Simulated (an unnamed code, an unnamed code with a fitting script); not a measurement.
# Mesh, cutoff and frequencies in RPA: LiBH4 (F-43m), part 2 of 4

How far must mesh and response cutoff go for RPA on LiBH4 (F-43m)?

unnamed code; EXX+RPA on LDA, plane waves, norm-conserving pseudopotentials.

So far. Step 7 (Response cutoff, 3×3×3 mesh, cutoffs to 240 eV, 412 …): Extrapolated from these cutoffs, the correlation energy is -2.01 eV per atom (fit error 0.01); such a limit moves with the range of cutoffs. Step 8 (Bands, 3×3×3 mesh, cutoffs to 160 eV, 19 empty bands): Extrapolated from these cutoffs, the correlation energy is -1.94 eV per atom (fit error 0.01); such a limit moves with the range of cutoffs.

### 9. Bands, 3×3×3 mesh, cutoffs to 160 eV, 20 empty bands, volume +5 %

Input file input.yaml:

```yaml
crystal:
  lattice:
    - [0.0, 2.9021358291, 2.9021358291]
    - [2.9021358291, 0.0, 2.9021358291]
    - [2.9021358291, 2.9021358291, 0.0]
  atoms:
    - { symbol: Li, position: [0.0, 0.0, 0.0] }
    - { symbol: B, position: [0.5, 0.5, 0.5] }
    - { symbol: H, position: [0.37678667, 0.37678667, 0.37678667] }
    - { symbol: H, position: [0.86964, 0.37678667, 0.37678667] }
    - { symbol: H, position: [0.37678667, 0.37678667, 0.86964] }
    - { symbol: H, position: [0.37678667, 0.86964, 0.37678667] }
kpoints:
  mp_grid: { grid: [3, 3, 3] }
hamiltonian:
  xc: lda
  pseudopotentials: { kind: nc, xc_functional: pbe }
scf:
  occupations: { method: fixed }
  lower_state_search: "off"
  convergence: { dr2_threshold: 1.0e-09 }
output:
  rpa_energy:
    ecut_chi_ladder: [96, 112, 128, 144, 160]
    long_wavelength: optical_limit
    n_empty_bands: 20
basis:
  ecutwfc: 1116.0
  xc_grid: 3
```

Run with:

```
$ dft run input.yaml --threads 8 --pin off --max-ram 18432MiB --backend cpu --events-out ev --progress --plain --runs-dir out
```

The program printed:

```text
[...]
Crystal: 6 atoms, lattice volume = 48.886 Å³
Basis set: ecut = 1116 eV, 4111 PW (Γ), exchange–correlation on 135×135×135 points (27 copies of the dense FFT grid, shifted against one another)
Bands: 11, of which v1, the nominal top of the filled ones, is band 5 counted from 1 (4 counted from 0)
Symmetry: 24 space group operations
[...]
k-points: 4 of 27 (time reversal used)
[...]
E_c(E_cut→∞)            =       -11.595029 ± 0.063922 eV  (E_cut^-3/2 fit over 5 rungs)
[...]
( 0.0000,  0.0000,  0.3333)    0.62499     0.096674           0.092188   0.058310
    ( 0.0000,  0.3333,  0.3333)    0.72167     0.125910           0.119674   0.077480
    ( 0.0000,  0.3333, -0.3333)    1.02060     0.218952           0.204364   0.144944
  core–valence xc dropped  : E_EXX =      -331.597416 eV   E_EXX+RPA =      -343.192445 eV
  core–valence xc semilocal: E_EXX =      -336.534584 eV   E_EXX+RPA =      -348.129614 eV
[key lines of the parts left out:]
SCF converged after 8 iterations
Free energy (F): -339.350832 eV
Fermi energy:    -1.550819 eV
```

Elapsed: 3.4 s, on 8 threads of Arm Neoverse N1, shared host; peak memory 0.36 GiB.

This step gave:

* exact exchange energy: -107.2448 eV
* RPA correlation energy: -11.60 eV

Extrapolated from these cutoffs, the correlation energy is -1.93 eV per atom (fit error 0.01); such a limit moves with the range of cutoffs.

### 10. Bands, 3×3×3 mesh, cutoffs to 160 eV, 64 empty bands

Changes to input.yaml since step 9:

```diff
@@ -2,5 +2,5 @@
   lattice:
-    - [0.0, 2.9021358291, 2.9021358291]
-    - [2.9021358291, 0.0, 2.9021358291]
-    - [2.9021358291, 2.9021358291, 0.0]
+    - [0.0, 2.855319, 2.855319]
+    - [2.855319, 0.0, 2.855319]
+    - [2.855319, 2.855319, 0.0]
   atoms:
@@ -25,3 +25,3 @@
     long_wavelength: optical_limit
-    n_empty_bands: 20
+    n_empty_bands: 64
 basis:
```

The program printed:

```text
[...]
Crystal: 6 atoms, lattice volume = 46.558 Å³
Basis set: ecut = 1116 eV, 3839 PW (Γ), exchange–correlation on 135×135×135 points (27 copies of the dense FFT grid, shifted against one another)
Bands: 11, of which v1, the nominal top of the filled ones, is band 5 counted from 1 (4 counted from 0)
Symmetry: 24 space group operations
[...]
k-points: 4 of 27 (time reversal used)
[...]
E_c(E_cut→∞)            =       -11.622437 ± 0.061978 eV  (E_cut^-3/2 fit over 5 rungs)
[...]
( 0.0000,  0.0000,  0.3333)    0.63524     0.097803           0.096798   0.059028
    ( 0.0000,  0.3333,  0.3333)    0.73351     0.127320           0.125948   0.078409
    ( 0.0000,  0.3333, -0.3333)    1.03733     0.221168           0.218253   0.146640
  core–valence xc dropped  : E_EXX =      -331.574107 eV   E_EXX+RPA =      -343.196544 eV
  core–valence xc semilocal: E_EXX =      -336.536039 eV   E_EXX+RPA =      -348.158475 eV
[key lines of the parts left out:]
SCF converged after 7 iterations
Free energy (F): -339.379887 eV
Fermi energy:    -1.348455 eV
```

Elapsed: 4 s, on 8 threads; peak memory 0.48 GiB; 22 s of CPU time.

This step gave:

```yaml
exact_exchange_energy: -107.9337 eV
rpa_correlation_energy: -11.62 eV
```

Extrapolated from these cutoffs, the correlation energy is -1.94 eV per atom (fit error 0.01); such a limit moves with the range of cutoffs.

### 11. Bands, 3×3×3 mesh, cutoffs to 160 eV, 67 empty bands, volume +5 %

Changes to input.yaml since step 10:

```diff
@@ -2,5 +2,5 @@
   lattice:
-    - [0.0, 2.855319, 2.855319]
-    - [2.855319, 0.0, 2.855319]
-    - [2.855319, 2.855319, 0.0]
+    - [0.0, 2.9021358291, 2.9021358291]
+    - [2.9021358291, 0.0, 2.9021358291]
+    - [2.9021358291, 2.9021358291, 0.0]
   atoms:
@@ -25,3 +25,3 @@
     long_wavelength: optical_limit
-    n_empty_bands: 64
+    n_empty_bands: 67
 basis:
```

The program printed:

```text
[...]
Crystal: 6 atoms, lattice volume = 48.886 Å³
Basis set: ecut = 1116 eV, 4111 PW (Γ), exchange–correlation on 135×135×135 points (27 copies of the dense FFT grid, shifted against one another)
Bands: 11, of which v1, the nominal top of the filled ones, is band 5 counted from 1 (4 counted from 0)
Symmetry: 24 space group operations
[...]
k-points: 4 of 27 (time reversal used)
[...]
E_c(E_cut→∞)            =       -11.563004 ± 0.063603 eV  (E_cut^-3/2 fit over 5 rungs)
[...]
( 0.0000,  0.0000,  0.3333)    0.62499     0.096674           0.095710   0.058328
    ( 0.0000,  0.3333,  0.3333)    0.72167     0.125910           0.124594   0.077505
    ( 0.0000,  0.3333, -0.3333)    1.02060     0.218952           0.216164   0.144994
  core–valence xc dropped  : E_EXX =      -331.597416 eV   E_EXX+RPA =      -343.160420 eV
  core–valence xc semilocal: E_EXX =      -336.534584 eV   E_EXX+RPA =      -348.097588 eV
[key lines of the parts left out:]
SCF converged after 8 iterations
Free energy (F): -339.350832 eV
Fermi energy:    -1.550819 eV
```

Elapsed: 4.3 s, on 8 threads; peak memory 0.5 GiB; 24 s of CPU time.

This step gave:

* exact exchange energy: -107.2448 eV
* RPA correlation energy: -11.56 eV

Extrapolated from these cutoffs, the correlation energy is -1.93 eV per atom (fit error 0.01); such a limit moves with the range of cutoffs.

### 12. k mesh, 2×2×2 mesh, cutoffs to 160 eV, 213 empty bands

input.yaml, the sections that differ from step 11:

```yaml
crystal:
  lattice:
    - [0.0, 2.855319, 2.855319]
    - [2.855319, 0.0, 2.855319]
    - [2.855319, 2.855319, 0.0]
  atoms:
    - { symbol: Li, position: [0.0, 0.0, 0.0] }
    - { symbol: B, position: [0.5, 0.5, 0.5] }
    - { symbol: H, position: [0.37678667, 0.37678667, 0.37678667] }
    - { symbol: H, position: [0.86964, 0.37678667, 0.37678667] }
    - { symbol: H, position: [0.37678667, 0.37678667, 0.86964] }
    - { symbol: H, position: [0.37678667, 0.86964, 0.37678667] }
kpoints:
  mp_grid: { grid: [2, 2, 2] }
output:
  rpa_energy:
    ecut_chi_ladder: [96, 112, 128, 144, 160]
    long_wavelength: optical_limit
    n_empty_bands: 213
# hamiltonian, scf, basis: as in step 11
```

The program printed:

```text
[...]
Crystal: 6 atoms, lattice volume = 46.558 Å³
Basis set: ecut = 1116 eV, 3839 PW (Γ), exchange–correlation on 135×135×135 points (27 copies of the dense FFT grid, shifted against one another)
Bands: 11, of which v1, the nominal top of the filled ones, is band 5 counted from 1 (4 counted from 0)
Symmetry: 24 space group operations
[...]
k-points: 3 of 8
[...]
160.00      210.9            158.46        -10.617209
  E_c(E_cut→∞)            =       -11.738143 ± 0.045971 eV  (E_cut^-3/2 fit over 5 rungs)
[...]
( 0.0000,  0.0000,  0.5000)    0.95285     0.188085           0.187630   0.122503
    ( 0.0000,  0.5000,  0.5000)    1.10026     0.239590           0.238968   0.161213
  core–valence xc dropped  : E_EXX =      -331.328248 eV   E_EXX+RPA =      -343.066391 eV
  core–valence xc semilocal: E_EXX =      -336.297883 eV   E_EXX+RPA =      -348.036026 eV
[key lines of the parts left out:]
SCF converged after 7 iterations
Free energy (F): -338.987290 eV
Fermi energy:    -1.221216 eV
```

The job ended after 4.2 s (8 threads; peak memory 0.67 GiB).

This step gave:

* exact exchange energy: -108.4531 eV
* RPA correlation energy: -11.74 eV

Extrapolated from these cutoffs, the correlation energy is -1.96 eV per atom (fit error 0.01); such a limit moves with the range of cutoffs.

### 13. k mesh, 2×2×2 mesh, cutoffs to 160 eV, 224 empty bands, volume +5 %

Changes to input.yaml since step 12:

```diff
@@ -2,5 +2,5 @@
   lattice:
-    - [0.0, 2.855319, 2.855319]
-    - [2.855319, 0.0, 2.855319]
-    - [2.855319, 2.855319, 0.0]
+    - [0.0, 2.9021358291, 2.9021358291]
+    - [2.9021358291, 0.0, 2.9021358291]
+    - [2.9021358291, 2.9021358291, 0.0]
   atoms:
@@ -25,3 +25,3 @@
     long_wavelength: optical_limit
-    n_empty_bands: 213
+    n_empty_bands: 224
 basis:
```

The program printed:

```text
[...]
Crystal: 6 atoms, lattice volume = 48.886 Å³
Basis set: ecut = 1116 eV, 4111 PW (Γ), exchange–correlation on 135×135×135 points (27 copies of the dense FFT grid, shifted against one another)
Bands: 11, of which v1, the nominal top of the filled ones, is band 5 counted from 1 (4 counted from 0)
Symmetry: 24 space group operations
[...]
k-points: 3 of 8
[...]
160.00      225.9            160.58        -10.631171
  E_c(E_cut→∞)            =       -11.710875 ± 0.061230 eV  (E_cut^-3/2 fit over 5 rungs)
[...]
( 0.0000,  0.0000,  0.5000)    0.93748     0.186154           0.185707   0.121062
    ( 0.0000,  0.5000,  0.5000)    1.08251     0.237280           0.236676   0.159427
  core–valence xc dropped  : E_EXX =      -331.371309 eV   E_EXX+RPA =      -343.082184 eV
  core–valence xc semilocal: E_EXX =      -336.315653 eV   E_EXX+RPA =      -348.026528 eV
[key lines of the parts left out:]
SCF converged after 7 iterations
Free energy (F): -338.980937 eV
Fermi energy:    -1.427979 eV
```

Run time: 4.4 s. Hardware: 8 threads; peak memory 0.71 GiB.

This step gave:

* exact exchange energy: -107.7515 eV
* RPA correlation energy: -11.71 eV

Extrapolated from these cutoffs, the correlation energy is -1.95 eV per atom (fit error 0.01); such a limit moves with the range of cutoffs.

### 14. k mesh, 4×4×4 mesh, cutoffs to 160 eV, 213 empty bands

input.yaml, the sections that differ from step 13:

```yaml
crystal:
  lattice:
    - [0.0, 2.855319, 2.855319]
    - [2.855319, 0.0, 2.855319]
    - [2.855319, 2.855319, 0.0]
  atoms:
    - { symbol: Li, position: [0.0, 0.0, 0.0] }
    - { symbol: B, position: [0.5, 0.5, 0.5] }
    - { symbol: H, position: [0.37678667, 0.37678667, 0.37678667] }
    - { symbol: H, position: [0.86964, 0.37678667, 0.37678667] }
    - { symbol: H, position: [0.37678667, 0.37678667, 0.86964] }
    - { symbol: H, position: [0.37678667, 0.86964, 0.37678667] }
kpoints:
  mp_grid: { grid: [4, 4, 4] }
output:
  rpa_energy:
    ecut_chi_ladder: [96, 112, 128, 144, 160]
    long_wavelength: optical_limit
    n_empty_bands: 213
# hamiltonian, scf, basis: as in step 13
```

The program printed:

```text
[...]
Crystal: 6 atoms, lattice volume = 46.558 Å³
Basis set: ecut = 1116 eV, 3839 PW (Γ), exchange–correlation on 135×135×135 points (27 copies of the dense FFT grid, shifted against one another)
Bands: 11, of which v1, the nominal top of the filled ones, is band 5 counted from 1 (4 counted from 0)
Symmetry: 24 space group operations
[...]
k-points: 8 of 64 (time reversal used)
[...]
( 0.0000,  0.2500, -0.2500)    0.77800     0.140170           0.139865   0.087161
    ( 0.0000,  0.2500,  0.5000)    0.91229     0.182183           0.181758   0.116857
    ( 0.0000,  0.0000,  0.5000)    0.95285     0.192243           0.191776   0.124245
    ( 0.0000,  0.5000,  0.5000)    1.10026     0.244414           0.243779   0.163303
  core–valence xc dropped  : E_EXX =      -331.582959 eV   E_EXX+RPA =      -343.183314 eV
  core–valence xc semilocal: E_EXX =      -336.543787 eV   E_EXX+RPA =      -348.144143 eV
[key lines of the parts left out:]
SCF converged after 8 iterations
Free energy (F): -339.417514 eV
Fermi energy:    -1.367693 eV
```

Wall time 26 s (8 threads); peak memory 2 GiB.

This step gave:

| Item | Value |
| --- | --- |
| exact exchange energy | -107.8493 eV |
| RPA correlation energy | -11.60 eV |

Extrapolated from these cutoffs, the correlation energy is -1.93 eV per atom (fit error 0.01); such a limit moves with the range of cutoffs.

### 15. k mesh, 4×4×4 mesh, cutoffs to 160 eV, 224 empty bands, volume +5 %

Changes to input.yaml since step 14:

```diff
@@ -2,5 +2,5 @@
   lattice:
-    - [0.0, 2.855319, 2.855319]
-    - [2.855319, 0.0, 2.855319]
-    - [2.855319, 2.855319, 0.0]
+    - [0.0, 2.9021358291, 2.9021358291]
+    - [2.9021358291, 0.0, 2.9021358291]
+    - [2.9021358291, 2.9021358291, 0.0]
   atoms:
@@ -25,3 +25,3 @@
     long_wavelength: optical_limit
-    n_empty_bands: 213
+    n_empty_bands: 224
 basis:
```

The program printed:

```text
[...]
Crystal: 6 atoms, lattice volume = 48.886 Å³
Basis set: ecut = 1116 eV, 4111 PW (Γ), exchange–correlation on 135×135×135 points (27 copies of the dense FFT grid, shifted against one another)
Bands: 11, of which v1, the nominal top of the filled ones, is band 5 counted from 1 (4 counted from 0)
Symmetry: 24 space group operations
[...]
k-points: 8 of 64 (time reversal used)
[...]
( 0.0000,  0.2500, -0.2500)    0.76545     0.138611           0.138317   0.086143
    ( 0.0000,  0.2500,  0.5000)    0.89757     0.180269           0.179860   0.115497
    ( 0.0000,  0.0000,  0.5000)    0.93748     0.190255           0.189805   0.122777
    ( 0.0000,  0.5000,  0.5000)    1.08251     0.242059           0.241450   0.161493
  core–valence xc dropped  : E_EXX =      -331.604649 eV   E_EXX+RPA =      -343.184787 eV
  core–valence xc semilocal: E_EXX =      -336.540807 eV   E_EXX+RPA =      -348.120946 eV
[key lines of the parts left out:]
SCF converged after 8 iterations
Free energy (F): -339.385743 eV
Fermi energy:    -1.569159 eV
```

Run time: 28 s. Hardware: 8 threads; peak memory 2.2 GiB; 3.1 min of CPU time.

Numbers from this step:

```yaml
exact_exchange_energy: -107.1637 eV
rpa_correlation_energy: -11.58 eV
```

Extrapolated from these cutoffs, the correlation energy is -1.93 eV per atom (fit error 0.01); such a limit moves with the range of cutoffs.

### 16. Long-wave term, 3×3×3 mesh, cutoffs to 160 eV, 213 empty bands

input.yaml, the sections that differ from step 15:

```yaml
crystal:
  lattice:
    - [0.0, 2.855319, 2.855319]
    - [2.855319, 0.0, 2.855319]
    - [2.855319, 2.855319, 0.0]
  atoms:
    - { symbol: Li, position: [0.0, 0.0, 0.0] }
    - { symbol: B, position: [0.5, 0.5, 0.5] }
    - { symbol: H, position: [0.37678667, 0.37678667, 0.37678667] }
    - { symbol: H, position: [0.86964, 0.37678667, 0.37678667] }
    - { symbol: H, position: [0.37678667, 0.37678667, 0.86964] }
    - { symbol: H, position: [0.37678667, 0.86964, 0.37678667] }
kpoints:
  mp_grid: { grid: [3, 3, 3] }
output:
  rpa_energy:
    ecut_chi_ladder: [96, 112, 128, 144, 160]
    long_wavelength: neglected
    n_empty_bands: 213
# hamiltonian, scf, basis: as in step 15
```

The program printed:

```text
[...]
Crystal: 6 atoms, lattice volume = 46.558 Å³
Basis set: ecut = 1116 eV, 3839 PW (Γ), exchange–correlation on 135×135×135 points (27 copies of the dense FFT grid, shifted against one another)
Bands: 11, of which v1, the nominal top of the filled ones, is band 5 counted from 1 (4 counted from 0)
Symmetry: 24 space group operations
[...]
k-points: 4 of 27 (time reversal used)
[...]
E_c(E_cut→∞)            =       -11.537078 ± 0.061820 eV  (E_cut^-3/2 fit over 5 rungs)
[...]
( 0.0000,  0.0000,  0.3333)    0.63524     0.097803           0.097602   0.059030
    ( 0.0000,  0.3333,  0.3333)    0.73351     0.127320           0.127049   0.078411
    ( 0.0000,  0.3333, -0.3333)    1.03733     0.221168           0.220607   0.146644
  core–valence xc dropped  : E_EXX =      -331.774174 eV   E_EXX+RPA =      -343.311252 eV
  core–valence xc semilocal: E_EXX =      -336.736106 eV   E_EXX+RPA =      -348.273183 eV
[key lines of the parts left out:]
SCF converged after 7 iterations
Free energy (F): -339.379887 eV
Fermi energy:    -1.348455 eV
```

The job ended after 13 s (8 threads; peak memory 1.2 GiB; 66 s of CPU time).

Numbers from this step:

* exact exchange energy: -108.1337 eV
* RPA correlation energy: -11.54 eV

Extrapolated from these cutoffs, the correlation energy is -1.92 eV per atom (fit error 0.01); such a limit moves with the range of cutoffs.

### 17. Long-wave term, 3×3×3 mesh, cutoffs to 160 eV, 224 empty bands, volume +5 %

Changes to input.yaml since step 16:

```diff
@@ -2,5 +2,5 @@
   lattice:
-    - [0.0, 2.855319, 2.855319]
-    - [2.855319, 0.0, 2.855319]
-    - [2.855319, 2.855319, 0.0]
+    - [0.0, 2.9021358291, 2.9021358291]
+    - [2.9021358291, 0.0, 2.9021358291]
+    - [2.9021358291, 2.9021358291, 0.0]
   atoms:
@@ -25,3 +25,3 @@
     long_wavelength: neglected
-    n_empty_bands: 213
+    n_empty_bands: 224
 basis:
```

The program printed:

```text
[...]
Crystal: 6 atoms, lattice volume = 48.886 Å³
Basis set: ecut = 1116 eV, 4111 PW (Γ), exchange–correlation on 135×135×135 points (27 copies of the dense FFT grid, shifted against one another)
Bands: 11, of which v1, the nominal top of the filled ones, is band 5 counted from 1 (4 counted from 0)
Symmetry: 24 space group operations
[...]
k-points: 4 of 27 (time reversal used)
[...]
E_c(E_cut→∞)            =       -11.480433 ± 0.063402 eV  (E_cut^-3/2 fit over 5 rungs)
[...]
( 0.0000,  0.0000,  0.3333)    0.62499     0.096674           0.096484   0.058330
    ( 0.0000,  0.3333,  0.3333)    0.72167     0.125910           0.125653   0.077507
    ( 0.0000,  0.3333, -0.3333)    1.02060     0.218952           0.218420   0.144998
  core–valence xc dropped  : E_EXX =      -331.791724 eV   E_EXX+RPA =      -343.272157 eV
  core–valence xc semilocal: E_EXX =      -336.728893 eV   E_EXX+RPA =      -348.209325 eV
[key lines of the parts left out:]
SCF converged after 8 iterations
Free energy (F): -339.350832 eV
Fermi energy:    -1.550819 eV
```

Wall time 13 s (8 threads); peak memory 1.3 GiB.

Numbers from this step:

```
exact exchange energy  : -107.4391 eV
RPA correlation energy : -11.48 eV
```

Extrapolated from these cutoffs, the correlation energy is -1.91 eV per atom (fit error 0.01); such a limit moves with the range of cutoffs.

### 18. Response cutoff, 3×3×3 mesh, cutoffs to 340 eV, 662 empty bands

input.yaml, the sections that differ from step 17:

```yaml
crystal:
  lattice:
    - [0.0, 2.855319, 2.855319]
    - [2.855319, 0.0, 2.855319]
    - [2.855319, 2.855319, 0.0]
  atoms:
    - { symbol: Li, position: [0.0, 0.0, 0.0] }
    - { symbol: B, position: [0.5, 0.5, 0.5] }
    - { symbol: H, position: [0.37678667, 0.37678667, 0.37678667] }
    - { symbol: H, position: [0.86964, 0.37678667, 0.37678667] }
    - { symbol: H, position: [0.37678667, 0.37678667, 0.86964] }
    - { symbol: H, position: [0.37678667, 0.86964, 0.37678667] }
output:
  rpa_energy:
    ecut_chi_ladder: [204, 238, 272, 306, 340]
    long_wavelength: optical_limit
    n_empty_bands: 662
# kpoints, hamiltonian, scf, basis: as in step 17
```

The program printed:

```text
[...]
Crystal: 6 atoms, lattice volume = 46.558 Å³
Basis set: ecut = 1116 eV, 3839 PW (Γ), exchange–correlation on 135×135×135 points (27 copies of the dense FFT grid, shifted against one another)
Bands: 11, of which v1, the nominal top of the filled ones, is band 5 counted from 1 (4 counted from 0)
Symmetry: 24 space group operations
[...]
k-points: 4 of 27 (time reversal used)
[...]
E_c(E_cut→∞)            =       -12.467044 ± 0.040718 eV  (E_cut^-3/2 fit over 5 rungs)
[...]
( 0.0000,  0.0000,  0.3333)    0.63524     0.097803           0.097780   0.058975
    ( 0.0000,  0.3333,  0.3333)    0.73351     0.127320           0.127289   0.078344
    ( 0.0000,  0.3333, -0.3333)    1.03733     0.221168           0.221104   0.146459
  core–valence xc dropped  : E_EXX =      -331.574107 eV   E_EXX+RPA =      -344.041151 eV
  core–valence xc semilocal: E_EXX =      -336.536039 eV   E_EXX+RPA =      -349.003082 eV
[key lines of the parts left out:]
SCF converged after 7 iterations
Free energy (F): -339.379887 eV
Fermi energy:    -1.348455 eV
```

The job ended after 92 s (8 threads; peak memory 5 GiB; 9.4 min of CPU time).

This step gave:

* exact exchange energy: -107.9337 eV
* RPA correlation energy: -12.47 eV

Extrapolated from these cutoffs, the correlation energy is -2.08 eV per atom (fit error 0.01); such a limit moves with the range of cutoffs.

(Continued in part 3 of 4.)

[Paths, hosts, dates, memory and timing lines, banners, echoed tables and standing remarks are left out of the program output.]

[Logs are printed without paths, hosts, clocks, repeated set-up lines and the standing remarks that a program may print on its own settings, such as how far it seeks lower states.]

[Runs of the session that timed out or met a known fault of the program may be left out.]

[Hosts, paths, dates, database ids (printed as entryN), source tags and the programs' standing remarks are cut or masked in the printed files.]
